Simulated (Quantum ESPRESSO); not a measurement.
# Carriers in Cd2TeS (invented, CuAu-ordered zincblende type), part 2 of 7

Wanted: the gap, valleys, effective masses and constant-relaxation-time transport of Cd2TeS (invented, CuAu-ordered zincblende type).

Quantum ESPRESSO 7.5; DFT PBEsol, scalar-relativistic, plane waves, PseudoDojo norm-conserving pseudopotentials.

So far, gap on the ground-state mesh (eV): step 2 (a first look on a coarse mesh) 0.772.

## Step 3: Relaxing the structure

Band edges move by tens of meV for each per cent of volume, so cell and ions are relaxed before anything is read from the bands.

Input file relax.in:

```
&CONTROL
  calculation   = 'vc-relax'
  prefix        = 'x'
  outdir        = './tmp'
  pseudo_dir    = './pseudo'
  tprnfor       = .true.
  tstress       = .true.
  forc_conv_thr = 2.0d-05
  etot_conv_thr = 1.0d-07
  nstep         = 40
/
&SYSTEM
  ibrav       = 0
  nat         = 4
  ntyp        = 3
  ecutwfc     = 102.0
  occupations = 'fixed'
  nbnd        = 33
/
&ELECTRONS
  conv_thr         = 1.0d-11
  mixing_beta      = 0.7
  electron_maxstep = 100
/
&IONS
/
&CELL
  press_conv_thr = 0.1
/
ATOMIC_SPECIES
 S      32.0600  S.upf
 Te    127.6000  Te.upf
 Cd    112.4140  Cd.upf
CELL_PARAMETERS angstrom
     4.384590000    0.000000000    0.000000000
     0.000000000    4.384590000    0.000000000
     0.000000000    0.000000000    6.200740000
ATOMIC_POSITIONS crystal
 S      0.000000000   0.000000000   0.000000000
 Te     0.500000000   0.500000000   0.500000000
 Cd     0.000000000   0.500000000   0.250000000
 Cd     0.500000000   0.000000000   0.750000000
K_POINTS automatic
 6 6 4 0 0 0
```

Launch:

```
OMP_NUM_THREADS=1 mpirun -n 4 pw.x -nk 4 -in relax.in > relax.out
```

The program printed:

```text
[banner, memory and clock lines left out]
Program PWSCF v.7.5

     Message from routine setup:
     using ibrav=0 with symmetry is DISCOURAGED, use correct ibrav instead

     G-vector sticks info

     bravais-lattice index     =            0
     lattice parameter (alat)  =       8.2857  a.u.
     unit-cell volume          =     804.4482 (a.u.)^3
     number of atoms/cell      =            4
     number of atomic types    =            3
     number of electrons       =        62.00
     number of Kohn-Sham states=           33
     kinetic-energy cutoff     =     102.0000  Ry
     charge density cutoff     =     408.0000  Ry
     scf convergence threshold =      1.0E-11
     mixing beta               =       0.7000
     number of iterations used =            8  plain     mixing
     energy convergence thresh.=      1.0E-07
     force convergence thresh. =      2.0E-05
     press convergence thresh. =      1.0E-01
     Exchange-correlation= PBESOL
                           (   1   4  10   8   0   0   0)
     nstep                     =           40

     celldm(1)=   8.285674  celldm(2)=   0.000000  celldm(3)=   0.000000
     celldm(4)=   0.000000  celldm(5)=   0.000000  celldm(6)=   0.000000

     crystal axes: (cart. coord. in units of alat)
               a(1) = (   1.000000   0.000000   0.000000 )
               a(2) = (   0.000000   1.000000   0.000000 )
               a(3) = (   0.000000   0.000000   1.414212 )

     reciprocal axes: (cart. coord. in units 2 pi/alat)
               b(1) = (  1.000000  0.000000  0.000000 )
               b(2) = (  0.000000  1.000000  0.000000 )
               b(3) = (  0.000000  0.000000  0.707108 )

     PseudoPot. # 1 for S  read from file:
     ./pseudo/S.upf
     Pseudo is Norm-conserving + core correction, Zval =  6.0
     Using radial grid of 1146 points,  6 beta functions with:
                l(1) =   0
                l(2) =   0
                l(3) =   1
                l(4) =   1
                l(5) =   2
                l(6) =   2

     PseudoPot. # 2 for Te read from file:
     ./pseudo/Te.upf
     Pseudo is Norm-conserving + core correction, Zval = 16.0
     Using radial grid of 1294 points,  6 beta functions with:
                l(1) =   0
                l(2) =   0
                l(3) =   1
                l(4) =   1
                l(5) =   2
                l(6) =   2

     PseudoPot. # 3 for Cd read from file:
     ./pseudo/Cd.upf
     Pseudo is Norm-conserving + core correction, Zval = 20.0
     Using radial grid of 1368 points,  6 beta functions with:
                l(1) =   0
                l(2) =   0
                l(3) =   1
                l(4) =   1
[...]
atomic species   valence    mass     pseudopotential
     S                 6.00    32.06000     S ( 1.00)
     Te               16.00   127.60000     Te( 1.00)
     Cd               20.00   112.41400     Cd( 1.00)

      8 Sym. Ops. (no inversion) found

   Cartesian axes

     site n.     atom                  positions (alat units)
         1        S      tau(   1) = (   0.0000000   0.0000000   0.0000000  )
         2        Te     tau(   2) = (   0.5000000   0.5000000   0.7071060  )
         3        Cd     tau(   3) = (   0.0000000   0.5000000   0.3535530  )
         4        Cd     tau(   4) = (   0.5000000   0.0000000   1.0606590  )

     number of k points=    30
                       cart. coord. in units 2pi/alat
        k(    1) = (   0.0000000   0.0000000   0.0000000), wk =   0.0138889
        k(    2) = (   0.0000000   0.0000000   0.1767769), wk =   0.0277778
        k(    3) = (   0.0000000   0.0000000  -0.3535538), wk =   0.0138889
        k(    4) = (   0.0000000   0.1666667   0.0000000), wk =   0.0555556
        k(    5) = (   0.0000000   0.1666667   0.1767769), wk =   0.1111111
        k(    6) = (   0.0000000   0.1666667  -0.3535538), wk =   0.0555556
        k(    7) = (   0.0000000   0.3333333   0.0000000), wk =   0.0555556
        k(    8) = (   0.0000000   0.3333333   0.1767769), wk =   0.1111111
        k(    9) = (   0.0000000   0.3333333  -0.3535538), wk =   0.0555556
        k(   10) = (   0.0000000  -0.5000000   0.0000000), wk =   0.0277778
        k(   11) = (   0.0000000  -0.5000000   0.1767769), wk =   0.0555556
        k(   12) = (   0.0000000  -0.5000000  -0.3535538), wk =   0.0277778
        k(   13) = (   0.1666667   0.1666667   0.0000000), wk =   0.0555556
        k(   14) = (   0.1666667   0.1666667   0.1767769), wk =   0.1111111
        k(   15) = (   0.1666667   0.1666667  -0.3535538), wk =   0.0555556
        k(   16) = (   0.1666667   0.3333333   0.0000000), wk =   0.1111111
[...]
Dense  grid:   112099 G-vectors     FFT dimensions: (  54,  54,  75)

     Initial potential from superposition of free atoms

     starting charge      61.9993, renormalised to      62.0000
     Starting wfcs are   33 randomized atomic wfcs

     per-process dynamical memory:   130.5 Mb

     Self-consistent Calculation

     iteration #  1     ecut=   102.00 Ry     beta= 0.70
     Davidson diagonalization with overlap
     ethr =  1.00E-02,  avg # of iterations =  3.9

     Threshold (ethr) on eigenvalues was too large:
     Diagonalizing with lowered threshold

     Davidson diagonalization with overlap
     ethr =  3.44E-04,  avg # of iterations =  3.4

     total energy              =    -932.24554630 Ry
     estimated scf accuracy    <       0.21019727 Ry

     iteration #  2     ecut=   102.00 Ry     beta= 0.70
     Davidson diagonalization with overlap
     ethr =  3.39E-04,  avg # of iterations =  4.0

     total energy              =    -932.29139177 Ry
     estimated scf accuracy    <       0.22372878 Ry

     iteration #  3     ecut=   102.00 Ry     beta= 0.70
     Davidson diagonalization with overlap
     ethr =  3.39E-04,  avg # of iterations =  2.0

     total energy              =    -932.33827218 Ry
     estimated scf accuracy    <       0.00577113 Ry

     iteration #  4     ecut=   102.00 Ry     beta= 0.70
     Davidson diagonalization with overlap
     ethr =  9.31E-06,  avg # of iterations =  5.5

     total energy              =    -932.34011573 Ry
     estimated scf accuracy    <       0.00075130 Ry

     iteration #  5     ecut=   102.00 Ry     beta= 0.70
     Davidson diagonalization with overlap
     ethr =  1.21E-06,  avg # of iterations =  3.0

     total energy              =    -932.34026087 Ry
     estimated scf accuracy    <       0.00003341 Ry

     iteration #  6     ecut=   102.00 Ry     beta= 0.70
     Davidson diagonalization with overlap
     ethr =  5.39E-08,  avg # of iterations =  3.7

[...]
1        S      tau(   1) = (   0.0000000   0.0000000   0.0000000  )
         2        Te     tau(   2) = (   0.4977032   0.4977032   0.6991317  )
         3        Cd     tau(   3) = (  -0.0000000   0.4977032   0.3073173  )
         4        Cd     tau(   4) = (   0.4977032  -0.0000000   1.0909460  )

     number of k points=    30
                       cart. coord. in units 2pi/alat
[...]
k(   23) = (   0.3348716   0.3348716   0.1787932), wk =   0.1111111
        k(   24) = (   0.3348716   0.3348716  -0.3575864), wk =   0.0555556
        k(   25) = (   0.3348716  -0.5023074   0.0000000), wk =   0.0555556
        k(   26) = (   0.3348716  -0.5023074   0.1787932), wk =   0.1111111
        k(   27) = (   0.3348716  -0.5023074  -0.3575864), wk =   0.0555556
        k(   28) = (  -0.5023074  -0.5023074   0.0000000), wk =   0.0138889
        k(   29) = (  -0.5023074  -0.5023074   0.1787932), wk =   0.0277778
        k(   30) = (  -0.5023074  -0.5023074  -0.3575864), wk =   0.0138889

     Dense  grid:   109795 G-vectors     FFT dimensions: (  54,  54,  75)

     Initial potential from superposition of free atoms

     starting charge      61.9993, renormalised to      62.0000
     Starting wfcs are   33 randomized atomic wfcs

     per-process dynamical memory:   138.6 Mb

     Self-consistent Calculation

[...]
c_bands:  1 eigenvalues not converged
     c_bands:  1 eigenvalues not converged
     c_bands:  1 eigenvalues not converged
[...]
total energy              =    -932.35910188 Ry
[...]
iteration #  6     ecut=   102.00 Ry     beta= 0.70
     Davidson diagonalization with overlap
     ethr =  3.91E-08,  avg # of iterations =  4.2

     total energy              =    -932.35910838 Ry
     estimated scf accuracy    <       0.00000143 Ry

     iteration #  7     ecut=   102.00 Ry     beta= 0.70
     Davidson diagonalization with overlap
     ethr =  2.31E-09,  avg # of iterations =  2.9

     total energy              =    -932.35910877 Ry
     estimated scf accuracy    <       0.00000005 Ry

     iteration #  8     ecut=   102.00 Ry     beta= 0.70
     Davidson diagonalization with overlap
     ethr =  7.31E-11,  avg # of iterations =  4.4

     total energy              =    -932.35910879 Ry
     estimated scf accuracy    <          8.3E-09 Ry

     iteration #  9     ecut=   102.00 Ry     beta= 0.70
     Davidson diagonalization with overlap
     ethr =  1.35E-11,  avg # of iterations =  2.2

     total energy              =    -932.35910879 Ry
     estimated scf accuracy    <          2.7E-10 Ry

     iteration # 10     ecut=   102.00 Ry     beta= 0.70
     Davidson diagonalization with overlap
     ethr =  4.35E-13,  avg # of iterations =  4.4

     total energy              =    -932.35910879 Ry
     estimated scf accuracy    <          7.8E-11 Ry

     iteration # 11     ecut=   102.00 Ry     beta= 0.70
     Davidson diagonalization with overlap
     ethr =  1.25E-13,  avg # of iterations =  2.6

     total energy              =    -932.35910879 Ry
     estimated scf accuracy    <          6.1E-13 Ry

     iteration # 12     ecut=   102.00 Ry     beta= 0.70
     Davidson diagonalization with overlap
     ethr =  1.00E-13,  avg # of iterations =  1.0

     total energy              =    -932.35910879 Ry
     estimated scf accuracy    <          1.3E-13 Ry

     iteration # 13     ecut=   102.00 Ry     beta= 0.70
     Davidson diagonalization with overlap
     ethr =  1.00E-13,  avg # of iterations =  1.0

     End of self-consistent calculation

[...]
k = 0.0000 0.0000-0.3576 ( 13758 PWs)   bands (ev):

[...]
k = 0.0000 0.1674-0.3576 ( 13704 PWs)   bands (ev):

[...]
k = 0.0000 0.3349 0.0000 ( 13706 PWs)   bands (ev):

[...]
k = 0.0000 0.3349 0.1788 ( 13694 PWs)   bands (ev):

[...]
k = 0.0000 0.3349-0.3576 ( 13722 PWs)   bands (ev):

[...]
k =-0.0000-0.5023 0.0000 ( 13714 PWs)   bands (ev):

[...]
k =-0.0000-0.5023 0.1788 ( 13708 PWs)   bands (ev):

[...]
k =-0.0000-0.5023-0.3576 ( 13732 PWs)   bands (ev):

[...]
k = 0.1674 0.1674 0.0000 ( 13711 PWs)   bands (ev):

[...]
k = 0.1674 0.1674 0.1788 ( 13713 PWs)   bands (ev):

[...]
k = 0.1674 0.1674-0.3576 ( 13682 PWs)   bands (ev):

[...]
k = 0.1674 0.3349 0.0000 ( 13702 PWs)   bands (ev):

[...]
k = 0.1674 0.3349 0.1788 ( 13712 PWs)   bands (ev):

[...]
k = 0.1674 0.3349-0.3576 ( 13696 PWs)   bands (ev):

[...]
k = 0.1674-0.5023 0.0000 ( 13718 PWs)   bands (ev):

[...]
k = 0.1674-0.5023 0.1788 ( 13706 PWs)   bands (ev):

[...]
k = 0.1674-0.5023-0.3576 ( 13728 PWs)   bands (ev):

[...]
k = 0.3349 0.3349 0.0000 ( 13711 PWs)   bands (ev):

[...]
k = 0.3349 0.3349 0.1788 ( 13700 PWs)   bands (ev):

[...]
11.0511

          k = 0.3349 0.3349-0.3576 ( 13714 PWs)   bands (ev):

[...]
11.3432

          k = 0.3349-0.5023 0.0000 ( 13732 PWs)   bands (ev):

[...]
10.7815

          k = 0.3349-0.5023 0.1788 ( 13706 PWs)   bands (ev):

[...]
10.7062

          k = 0.3349-0.5023-0.3576 ( 13676 PWs)   bands (ev):

[...]
11.6143

          k =-0.5023-0.5023 0.0000 ( 13716 PWs)   bands (ev):

[...]
10.4540

          k =-0.5023-0.5023 0.1788 ( 13740 PWs)   bands (ev):

   -94.3861 -94.3861 -55.5012 -55.5010 -55.4830 -55.4830 -55.4534 -55.4531
   -28.3615 -28.3612 -28.3612 -28.3267 -28.3198  -4.7641  -3.0830  -0.5538
    -0.5487  -0.5487  -0.4299  -0.4299  -0.4252  -0.3203  -0.3203   0.0943
     0.2400   3.1131   3.1131   4.9658   5.2594   5.2594   5.4703  10.8263
    11.0159

          k =-0.5023-0.5023-0.3576 ( 13672 PWs)   bands (ev):

   -94.3861 -94.3861 -55.5012 -55.5010 -55.4830 -55.4830 -55.4534 -55.4531
   -28.3615 -28.3612 -28.3612 -28.3267 -28.3198  -4.7642  -3.0859  -0.5950
    -0.5520  -0.5520  -0.4450  -0.3881  -0.3881  -0.3493  -0.3493   0.1307
     0.3361   3.1683   3.1683   4.8602   5.0541   5.0541   5.1851  11.8193
    11.8193

     highest occupied, lowest unoccupied level (ev):     7.4814    7.9114

!    total energy              =    -932.35910879 Ry
     estimated scf accuracy    <          7.6E-15 Ry

     The total energy is the sum of the following terms:
     one-electron contribution =    -611.84740869 Ry
     hartree contribution      =     318.63189313 Ry
     xc contribution           =    -151.28472711 Ry
     ewald contribution        =    -487.85886611 Ry

     convergence has been achieved in  13 iterations

     Forces acting on atoms (cartesian axes, Ry/au):

     atom    1 type  1   force =     0.00000000    0.00000000    0.00000000
     atom    2 type  2   force =     0.00000000    0.00000000    0.00000000
     atom    3 type  3   force =     0.00000000    0.00000000   -0.00000062
     atom    4 type  3   force =     0.00000000    0.00000000    0.00000062

     Total force =     0.000001     Total SCF correction =     0.000000
     SCF correction compared to forces is large: reduce conv_thr to get better values

     Computing stress (Cartesian axis) and pressure

          total   stress  (Ry/bohr**3)                   (kbar)     P=       -0.13
  -0.00000079   0.00000000   0.00000000           -0.12        0.00        0.00
   0.00000000  -0.00000079   0.00000000            0.00       -0.12        0.00
   0.00000000   0.00000000  -0.00000112            0.00        0.00       -0.16

     XML data file, charge density, pseudopotentials, collected wavefunctions
```

Elapsed: 14 min, on 4 MPI ranks of Arm Neoverse V2, shared host; peak memory 0.22 GiB.

Step by step:

| step | energy less that of the first step (eV) | largest force (eV/Å) | volume (Å³) |
| --- | --- | --- | --- |
| 1 | 0.0000 | 1.3719 | 119.21 |
| 2 | -0.0714 | 1.1539 | 119.24 |
| 3 | -0.1561 | 0.8370 | 119.05 |
| 4 | -0.2345 | 0.3725 | 118.42 |
| 5 | -0.2560 | 0.0117 | 117.56 |
| 6 | -0.2563 | 0.0130 | 117.36 |
| 7 | -0.2567 | 0.0070 | 117.07 |
| 8 | -0.2568 | 0.0002 | 116.78 |
| 9 | -0.2568 | 0.0003 | 116.77 |
| 10 | -0.2568 | 0.0003 | 116.77 |
| 11 | -0.2568 | 0.0003 | 116.77 |
| 12 | -0.2568 | 0.0003 | 116.77 |
| 13 | -0.2568 | 0.0002 | 116.78 |
| 14 | -0.2568 | 0.0002 | 116.78 |
| 15 | -0.2569 | 0.0001 | 116.78 |
| 16 | -0.2569 | 0.0000 | 116.78 |
| 17 | -0.2563 | 0.0000 | 116.78 |

| conventional cell, symmetrised | before | after | change |
| --- | --- | --- | --- |
| a (Å) | 4.385 | 4.364 | -0.5 % |
| b (Å) | 4.385 | 4.364 | -0.5 % |
| c (Å) | 6.201 | 6.131 | -1.1 % |
| volume (Å³/atom) | 29.80 | 29.20 | -2.0 % |

The atoms that moved most (Å, as changes of fractional coordinates times the final cell):

| atom | dx | dy | dz | length |
| --- | --- | --- | --- | --- |
| Cd4 | 0.000 | 0.000 | 0.185 | 0.185 |
| Cd3 | 0.000 | 0.000 | -0.185 | 0.185 |

The relaxed structure:

```xyz
4
Lattice="4.3644 0.0000 0.0000 0.0000 4.3644 0.0000 0.0000 0.0000 6.1308" Properties=species:S:1:pos:R:3 pbc="T T T"
S     0.0000    0.0000    0.0000
Te    2.1822    2.1822    3.0654
Cd    0.0000    2.1822    1.3475
Cd    2.1822    0.0000    4.7834
```

Numbers from this step:

```yaml
free_energy: -12685.3919 eV
energy_per_atom: -3171.3480 eV
volume_per_atom: 29.20 Å³
pressure: -0.01333 GPa
gap_on_the_ground_state_mesh: 0.4300 eV
```

The relaxation ends with a largest force of 1.6e-5 eV/Å.

(Continued in part 3 of 7.)

[Launcher and loader lines and one remark on files are left out of these logs.]

[Logs are printed without paths, hosts, clocks, repeated set-up lines and the standing remarks that a program may print on its own settings, such as how far it seeks lower states.]

[Hosts, paths, dates, database ids (printed as entryN), source tags and the programs' standing remarks are cut or masked in the printed files.]
